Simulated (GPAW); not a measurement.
# 1T-BiTeBr monolayer: work function by functional and basis

Aim: the work function of both faces of 1T-BiTeBr monolayer, and its spread over functionals and bases. Where a layer proves gapped, the work function hangs on where the smearing puts the Fermi level, and the band edges take its place.

Method: GPAW, PAW setups; layer in a repeated cell with vacuum, relaxation of atoms and in-plane cell, in the first sound run; inputs show where later runs differ, in GPAW 26.7.0.

### Step 1. The starting structure

The cell holds 3 atoms: 1 Br, 1 Bi and 1 Te. Cell: a = 4.296 Å, b = 4.296 Å, c = 21.111 Å, α = 90.0°, β = 90.0°, γ = 120.0°. Vacuum lies along c.

### Step 2. Relaxation

Forces are removed first; all later runs use this geometry.

Contents of run.py:

```python
import json
import numpy as np
from ase import Atoms
from ase.filters import FrechetCellFilter
from ase.optimize import BFGS
from gpaw import GPAW, PW

slab = Atoms(
    ['Br', 'Bi', 'Te'],
    positions=[
        [2.14825, 1.24029, 9.00000],
        [0.00000, 0.00000, 10.46413],
        [-0.00000, 2.48059, 12.11082]],
    cell=[[4.2965, 0.0, 0.0], [-2.14825, 3.72088, 0.0], [0.0, 0.0, 21.1108]],
    pbc=[True, True, True])

slab.calc = GPAW(mode=PW(600), xc='PBE', kpts={'size': (9, 9, 1), 'gamma': True},
                 occupations={'name': 'fermi-dirac', 'width': 0.05}, nbands='160%',
                 convergence={'density': 1e-05}, maxiter=200,
                 symmetry={'tolerance': 1e-3}, txt='slab.txt')
result = {}
# The in-plane cell is free; stress needs a cell that repeats along all three vectors
path = []
opt = BFGS(FrechetCellFilter(slab, mask=[1, 1, 0, 0, 0, 1]), maxstep=0.2)
opt.attach(lambda: path.append((slab.get_potential_energy(), slab.positions.tolist(), slab.get_forces().tolist())))
result['relaxed'] = bool(opt.run(fmax=0.02, steps=45))
result['path'] = path
result['cell'] = slab.cell.tolist()
print('in-plane lattice', slab.cell.cellpar().round(4)[[0, 1, 5]])
energy = slab.get_potential_energy()
fermi = slab.calc.get_fermi_level()
v = slab.calc.get_electrostatic_potential().mean((0, 1)) - fermi
n = slab.calc.get_pseudo_density().mean((0, 1))
L = slab.cell[2, 2]
z = np.arange(len(v)) * L / len(v)
low, high = slab.positions[:, 2].min(), slab.positions[:, 2].max()
below, above = np.interp([low - 6.8, high + 6.8], z, v)
slopes = [np.interp(x, z, np.gradient(v, z)) for x in (low - 6.8, high + 6.8)]
eps = np.array([[slab.calc.get_eigenvalues(k, s) for k in range(len(slab.calc.get_ibz_k_points()))]
                for s in range(slab.calc.get_number_of_spins())]) - fermi
top, bottom = eps[eps < 0].max(), eps[eps > 0].min()
dipole = slab.get_dipole_moment()[2]
print(f'energy {energy:.4f} eV, Fermi level {fermi:.4f} eV, dipole {dipole:.5f} e A')
print(f'potential 6.8 A off the faces, from the Fermi level: lower {below:.4f} eV, upper {above:.4f} eV')
print(f'slope of the potential there: lower {slopes[0]:.5f}, upper {slopes[1]:.5f} eV/A')
print(f'nearest levels on the mesh: {top:.4f} and {bottom:.4f} eV')
print('magnetic moment', round(slab.get_magnetic_moment(), 3))
result.update(energy=energy, fermi=fermi, dipole=dipole, below=below, above=above, slopes=slopes, edges=[top, bottom],
              z=z.tolist(), v=v.tolist(), n=n.tolist(), positions=slab.positions.tolist(),
              forces=slab.get_forces(apply_constraint=False).tolist(), moments=slab.get_magnetic_moments().tolist())
json.dump(result, open('result.json', 'w'))
```

On the command line:

```bash
> OMP_NUM_THREADS=1 OPENBLAS_NUM_THREADS=1 python run.py
```

Output:

```text
Step          Energy          fmax
BFGS:    0      -10.609237        1.689576
BFGS:    1      -10.713045        1.416391
BFGS:    2      -10.939138        0.426037
BFGS:    3      -10.949584        0.248750
BFGS:    4      -10.953119        0.228282
BFGS:    5      -10.958823        0.260818
BFGS:    6      -10.966675        0.232971
BFGS:    7      -10.973675        0.280200
BFGS:    8      -10.978623        0.287285
BFGS:    9      -10.981727        0.196796
BFGS:   10      -10.983525        0.114405
BFGS:   11      -10.984457        0.029764
BFGS:   12      -10.984623        0.006834
in-plane lattice [  4.3408   4.3408 120.    ]
energy -10.9846 eV, Fermi level -2.4360 eV, dipole 0.09517 e A
potential 6.8 A off the faces, from the Fermi level: lower 5.4164 eV, upper 5.2187 eV
slope of the potential there: lower 0.05020, upper 0.05012 eV/A
nearest levels on the mesh: -0.8527 and 0.7403 eV
magnetic moment 0.0
```

The job ended after 5.9 min (1 thread of AMD EPYC 9R14 (Zen 4), shared host; peak memory 0.49 GiB).

This step gave:

```
dipole along the normal                    : 0.09517 e·Å
levels nearest the Fermi level on the mesh : -0.8527, 0.7403 eV from the Fermi level
```

Table of electrostatic potential energy of an electron (without an applied field's), less the Fermi level, planar mean by z:

z (Å), electrostatic potential energy of an electron (without an applied field's), less the Fermi level, planar mean (eV) and a bar from the least value:
```
      0.0        5.3 ##############################
      0.5        5.3 ##############################
      1.0        5.4 ##############################
      1.5        5.4 ##############################
      2.0        5.4 ##############################
      2.5        5.4 ##############################
      3.0        5.5 ##############################
      3.5        5.5 ##############################
      4.0        5.5 ##############################
      4.5        5.5 ##############################
      5.0        5.6 ##############################
      5.5        5.6 ##############################
      6.0        5.6 ##############################
      6.5        5.6 ##############################
      7.0        5.5 ##############################
      7.5        5.0 #############################
      8.0        2.3 #########################
      8.5       -5.6 ############
      9.0       -5.8 ############
      9.5       -0.8 ####################
     10.0       -5.2 #############
     10.5      -13.1 
     11.0       -7.7 #########
     11.5       -3.5 ###############
     12.0       -9.6 ######
     12.5      -10.4 ####
     13.0       -0.9 ####################
     13.5        3.4 ##########################
     14.0        4.6 ############################
     14.5        4.9 #############################
     15.0        5.0 #############################
     15.5        5.0 #############################
     16.0        5.1 #############################
     16.5        5.1 #############################
     17.0        5.1 #############################
     17.5        5.1 #############################
     18.0        5.2 #############################
     18.5        5.2 #############################
     19.0        5.2 #############################
     19.5        5.2 #############################
     20.0        5.3 #############################
     20.5        5.3 #############################
     21.0        5.3 ##############################
```

Table of pseudo valence density, planar mean by z:

| z (Å) | pseudo valence density, planar mean (e/Å³) |
| --- | --- |
| 5.5 | 7.6e-5 |
| 6.0 | 3.5e-4 |
| 6.5 | 0.00167 |
| 7.0 | 0.00830 |
| 7.5 | 0.0408 |
| 8.0 | 0.158 |
| 8.5 | 0.247 |
| 9.0 | 0.268 |
| 9.5 | 0.234 |
| 10.0 | 0.325 |
| 10.5 | 0.868 |
| 11.0 | 0.441 |
| 11.5 | 0.266 |
| 12.0 | 0.190 |
| 12.5 | 0.125 |
| 13.0 | 0.176 |
| 13.5 | 0.0631 |
| 14.0 | 0.0168 |
| 14.5 | 0.00413 |
| 15.0 | 1.0e-3 |
| 15.5 | 2.4e-4 |
| 16.0 | 5.8e-5 |

The relaxation lowered the energy of the cell by 0.375 eV (energies extrapolated to zero smearing; the optimiser's log prints free energies). The largest force left on a free atom is 0.0068 eV/Å.

### Step 3. The slab's potential

With the geometry fixed, the planar mean of the potential gives the vacuum level on each side.

This step: GPAW, PAW setups; slab in vacuum (GPAW 26.7.0).

The cell differs from the one that the last finished run ended in (c 21.111 → 21.568 Å).

Changes to run.py since step 2:

```diff
@@ -3,4 +3,2 @@
 from ase import Atoms
-from ase.filters import FrechetCellFilter
-from ase.optimize import BFGS
 from gpaw import GPAW, PW
@@ -10,21 +8,14 @@
     positions=[
-        [2.14825, 1.24029, 9.00000],
-        [0.00000, 0.00000, 10.46413],
-        [-0.00000, 2.48059, 12.11082]],
-    cell=[[4.2965, 0.0, 0.0], [-2.14825, 3.72088, 0.0], [0.0, 0.0, 21.1108]],
-    pbc=[True, True, True])
+        [2.17039, 1.25307, 9.00000],
+        [0.00000, 0.00000, 10.81917],
+        [0.00000, 2.50616, 12.56767]],
+    cell=[[4.34079, 0.0, 0.0], [-2.17039, 3.75923, 0.0], [0.0, 0.0, 21.5677]],
+    pbc=[True, True, False])
 
-slab.calc = GPAW(mode=PW(600), xc='PBE', kpts={'size': (9, 9, 1), 'gamma': True},
+slab.calc = GPAW(mode=PW(400), xc='PBE', kpts={'size': (9, 9, 1), 'gamma': True},
                  occupations={'name': 'fermi-dirac', 'width': 0.05}, nbands='160%',
                  convergence={'density': 1e-05}, maxiter=200,
+                 poissonsolver={'dipolelayer': 'xy'},
                  symmetry={'tolerance': 1e-3}, txt='slab.txt')
 result = {}
-# The in-plane cell is free; stress needs a cell that repeats along all three vectors
-path = []
-opt = BFGS(FrechetCellFilter(slab, mask=[1, 1, 0, 0, 0, 1]), maxstep=0.2)
-opt.attach(lambda: path.append((slab.get_potential_energy(), slab.positions.tolist(), slab.get_forces().tolist())))
-result['relaxed'] = bool(opt.run(fmax=0.02, steps=45))
-result['path'] = path
-result['cell'] = slab.cell.tolist()
-print('in-plane lattice', slab.cell.cellpar().round(4)[[0, 1, 5]])
 energy = slab.get_potential_energy()
```

Output:

```text
energy -10.9267 eV, Fermi level -2.5053 eV, dipole 0.07020 e A
potential 6.8 A off the faces, from the Fermi level: lower 5.7195 eV, upper 4.9385 eV
slope of the potential there: lower 0.00001, upper -0.00001 eV/A
nearest levels on the mesh: -0.8543 and 0.7418 eV
magnetic moment 0.0
```

The job ended after 21 s (1 thread; peak memory 0.24 GiB).

Numbers from this step:

```
dipole along the normal                    : 0.07020 e·Å
levels nearest the Fermi level on the mesh : -0.8543, 0.7418 eV from the Fermi level
upper work function                        : 4.938 eV
lower work function                        : 5.719 eV
upper ionisation energy                    : 5.793 eV
```

Table of electrostatic potential energy of an electron (without an applied field's), less the Fermi level, planar mean by z:

| z (Å) | electrostatic potential energy of an electron (without an applied field's), less the Fermi level, planar mean (eV) |
| --- | --- |
| 0 | 5.33 |
| 1 | 5.72 |
| 2 | 5.72 |
| 3 | 5.72 |
| 4 | 5.72 |
| 5 | 5.72 |
| 6 | 5.72 |
| 7 | 5.66 |
| 8 | 4.24 |
| 9 | -7.79 |
| 10 | -1.67 |
| 11 | -12.1 |
| 12 | -5.26 |
| 13 | -5.79 |
| 14 | 4.12 |
| 15 | 4.89 |
| 16 | 4.94 |
| 17 | 4.94 |
| 18 | 4.94 |
| 19 | 4.94 |
| 20 | 4.94 |
| 21 | 4.94 |

Pseudo valence density, planar mean against z:

| z (Å) | pseudo valence density, planar mean (e/Å³) |
| --- | --- |
| 5 | 6.4e-6 |
| 6 | 1.5e-4 |
| 7 | 0.00359 |
| 8 | 0.0798 |
| 9 | 0.242 |
| 10 | 0.237 |
| 11 | 0.781 |
| 12 | 0.258 |
| 13 | 0.190 |
| 14 | 0.0349 |
| 15 | 0.00223 |
| 16 | 1.3e-4 |
| 17 | 8.7e-6 |

The layer is gapped, so the Fermi level lies somewhere inside the gap, set by smearing and numerics, and these work functions are no property of the material; the band edges below the vacuum level are. The potential is flat to 1.5e-5 eV/Å where it is read, so the vacuum is wide enough.

### Step 4. Self-consistent run: xc = "RPBE"

The same geometry under RPBE, to see how far the functional moves the levels against the vacuum.

Changes to run.py since step 3:

```diff
@@ -14,3 +14,3 @@
 
-slab.calc = GPAW(mode=PW(400), xc='PBE', kpts={'size': (9, 9, 1), 'gamma': True},
+slab.calc = GPAW(mode=PW(400), xc='RPBE', kpts={'size': (9, 9, 1), 'gamma': True},
                  occupations={'name': 'fermi-dirac', 'width': 0.05}, nbands='160%',
```

Output:

```text
energy -10.1124 eV, Fermi level -2.3821 eV, dipole 0.07047 e A
potential 6.8 A off the faces, from the Fermi level: lower 5.6050 eV, upper 4.8211 eV
slope of the potential there: lower 0.00001, upper -0.00001 eV/A
nearest levels on the mesh: -0.8909 and 0.7790 eV
magnetic moment 0.0
```

The job ended after 21 s (1 thread; peak memory 0.24 GiB).

Numbers from this step:

* dipole along the normal: 0.07047 e·Å
* levels nearest the Fermi level on the mesh: -0.8909, 0.7790 eV from the Fermi level
* upper work function: 4.821 eV
* lower work function: 5.605 eV
* upper ionisation energy: 5.712 eV

Electrostatic potential energy of an electron (without an applied field's), less the Fermi level, planar mean against z:

z (Å), electrostatic potential energy of an electron (without an applied field's), less the Fermi level, planar mean (eV) and a bar from the least value:
```
        0        5.2 #############################
        1        5.6 ##############################
        2        5.6 ##############################
        3        5.6 ##############################
        4        5.6 ##############################
        5        5.6 ##############################
        6        5.6 ##############################
        7        5.5 ##############################
        8        4.1 ############################
        9       -7.9 #######
       10       -1.8 ##################
       11      -12.3 
       12       -5.4 ############
       13       -5.9 ###########
       14        4.0 ###########################
       15        4.8 #############################
       16        4.8 #############################
       17        4.8 #############################
       18        4.8 #############################
       19        4.8 #############################
       20        4.8 #############################
       21        4.8 #############################
```

The pseudo valence density, planar mean by z:

z (Å), pseudo valence density, planar mean (e/Å³) and a bar:
```
        5      0.000 
        6      0.000 
        7      0.004 
        8      0.080 ###
        9      0.242 #########
       10      0.237 #########
       11      0.781 ##############################
       12      0.258 ##########
       13      0.190 #######
       14      0.035 #
       15      0.002 
       16      0.000 
       17      0.000
```

Force by atom:

| atom | x (eV/Å) | y (eV/Å) | z (eV/Å) | size |
| --- | --- | --- | --- | --- |
| Br1 | 0.000 | 0.000 | -0.161 | 0.161 |
| Bi2 | 0.000 | 0.000 | -0.004 | 0.004 |
| Te3 | 0.000 | 0.000 | 0.165 | 0.165 |

The highest filled level lies 0.891 eV under the Fermi level, so the ionisation energy from the upper face is 4.821 + 0.891 = 5.712 eV, against 5.793 eV in the base run.

### Step 5. OptPBE vdW: xc = "optPBE-vdW"

The same geometry under optPBE-vdW, to see how far the functional moves the levels against the vacuum (the van der Waals functionals take revPBE setups).

Changes to run.py since step 4:

```diff
@@ -14,3 +14,3 @@
 
-slab.calc = GPAW(mode=PW(400), xc='RPBE', kpts={'size': (9, 9, 1), 'gamma': True},
+slab.calc = GPAW(mode=PW(400), xc='optPBE-vdW', kpts={'size': (9, 9, 1), 'gamma': True},
                  occupations={'name': 'fermi-dirac', 'width': 0.05}, nbands='160%',
```

Output:

```text
energy -53.2182 eV, Fermi level -2.6369 eV, dipole 0.07025 e A
potential 6.8 A off the faces, from the Fermi level: lower 5.9029 eV, upper 5.1214 eV
slope of the potential there: lower 0.00001, upper -0.00001 eV/A
nearest levels on the mesh: -0.8650 and 0.7543 eV
magnetic moment 0.0
```

The job ended after 31 s (1 thread; peak memory 0.47 GiB).

This step gave:

```
dipole along the normal                    : 0.07025 e·Å
levels nearest the Fermi level on the mesh : -0.8650, 0.7543 eV from the Fermi level
upper work function                        : 5.121 eV
lower work function                        : 5.903 eV
upper ionisation energy                    : 5.986 eV
```

The highest filled level lies 0.865 eV under the Fermi level, so the ionisation energy from the upper face is 5.121 + 0.865 = 5.986 eV, against 5.793 eV in the base run.

### Step 6. Self-consistent run: xc = "LDA"

The same geometry under LDA, to see how far the functional moves the levels against the vacuum.

Changes to run.py since step 5:

```diff
@@ -14,3 +14,3 @@
 
-slab.calc = GPAW(mode=PW(400), xc='optPBE-vdW', kpts={'size': (9, 9, 1), 'gamma': True},
+slab.calc = GPAW(mode=PW(400), xc='LDA', kpts={'size': (9, 9, 1), 'gamma': True},
                  occupations={'name': 'fermi-dirac', 'width': 0.05}, nbands='160%',
```

Output:

```text
energy -12.4317 eV, Fermi level -2.8218 eV, dipole 0.07135 e A
potential 6.8 A off the faces, from the Fermi level: lower 6.0205 eV, upper 5.2267 eV
slope of the potential there: lower 0.00001, upper -0.00001 eV/A
nearest levels on the mesh: -0.7956 and 0.6841 eV
magnetic moment 0.0
```

Elapsed: 20 s, on 1 thread; peak memory 0.23 GiB.

This step gave:

```yaml
dipole_along_the_normal: 0.07135 e·Å
levels_nearest_the_fermi_level_on_the_mesh: -0.7956, 0.6841 eV from the Fermi level
upper_work_function: 5.227 eV
lower_work_function: 6.020 eV
upper_ionisation_energy: 6.022 eV
```

The highest filled level lies 0.796 eV under the Fermi level, so the ionisation energy from the upper face is 5.227 + 0.796 = 6.022 eV, against 5.793 eV in the base run.

### Step 7. Self-consistent run: xc = "revPBE"

The same geometry under revPBE, to see how far the functional moves the levels against the vacuum.

Changes to run.py since step 6:

```diff
@@ -14,3 +14,3 @@
 
-slab.calc = GPAW(mode=PW(400), xc='LDA', kpts={'size': (9, 9, 1), 'gamma': True},
+slab.calc = GPAW(mode=PW(400), xc='revPBE', kpts={'size': (9, 9, 1), 'gamma': True},
                  occupations={'name': 'fermi-dirac', 'width': 0.05}, nbands='160%',
```

Output:

```text
energy -10.1936 eV, Fermi level -2.3943 eV, dipole 0.07007 e A
potential 6.8 A off the faces, from the Fermi level: lower 5.6056 eV, upper 4.8262 eV
slope of the potential there: lower 0.00001, upper -0.00001 eV/A
nearest levels on the mesh: -0.8840 and 0.7716 eV
magnetic moment 0.0
```

Run time: 21 s. Hardware: 1 thread; peak memory 0.24 GiB.

Numbers from this step:

- dipole along the normal: 0.07007 e·Å
- levels nearest the Fermi level on the mesh: -0.8840, 0.7716 eV from the Fermi level
- upper work function: 4.826 eV
- lower work function: 5.606 eV
- upper ionisation energy: 5.710 eV

The highest filled level lies 0.884 eV under the Fermi level, so the ionisation energy from the upper face is 4.826 + 0.884 = 5.710 eV, against 5.793 eV in the base run.

### Step 8. Self-consistent run: xc = "vdW-DF2"

The same geometry under vdW-DF2, to see how far the functional moves the levels against the vacuum (the van der Waals functionals take revPBE setups).

Changes to run.py since step 7:

```diff
@@ -14,3 +14,3 @@
 
-slab.calc = GPAW(mode=PW(400), xc='revPBE', kpts={'size': (9, 9, 1), 'gamma': True},
+slab.calc = GPAW(mode=PW(400), xc='vdW-DF2', kpts={'size': (9, 9, 1), 'gamma': True},
                  occupations={'name': 'fermi-dirac', 'width': 0.05}, nbands='160%',
```

Output:

```text
energy -352.4550 eV, Fermi level -2.7250 eV, dipole 0.07088 e A
potential 6.8 A off the faces, from the Fermi level: lower 6.0508 eV, upper 5.2622 eV
slope of the potential there: lower 0.00001, upper -0.00000 eV/A
nearest levels on the mesh: -0.8427 and 0.7336 eV
magnetic moment 0.0
```

Wall time 30 s (1 thread); peak memory 0.47 GiB.

Numbers from this step:

```
dipole along the normal                    : 0.07088 e·Å
levels nearest the Fermi level on the mesh : -0.8427, 0.7336 eV from the Fermi level
upper work function                        : 5.262 eV
lower work function                        : 6.051 eV
upper ionisation energy                    : 6.105 eV
```

The highest filled level lies 0.843 eV under the Fermi level, so the ionisation energy from the upper face is 5.262 + 0.843 = 6.105 eV, against 5.793 eV in the base run.

[end of part 1 of 2]

[Logs are printed without paths, hosts, clocks, repeated set-up lines and the standing remarks that a program may print on its own settings, such as how far it seeks lower states.]

[Hosts, paths, dates, database ids (printed as entryN), source tags and the programs' standing remarks are cut or masked in the printed files.]
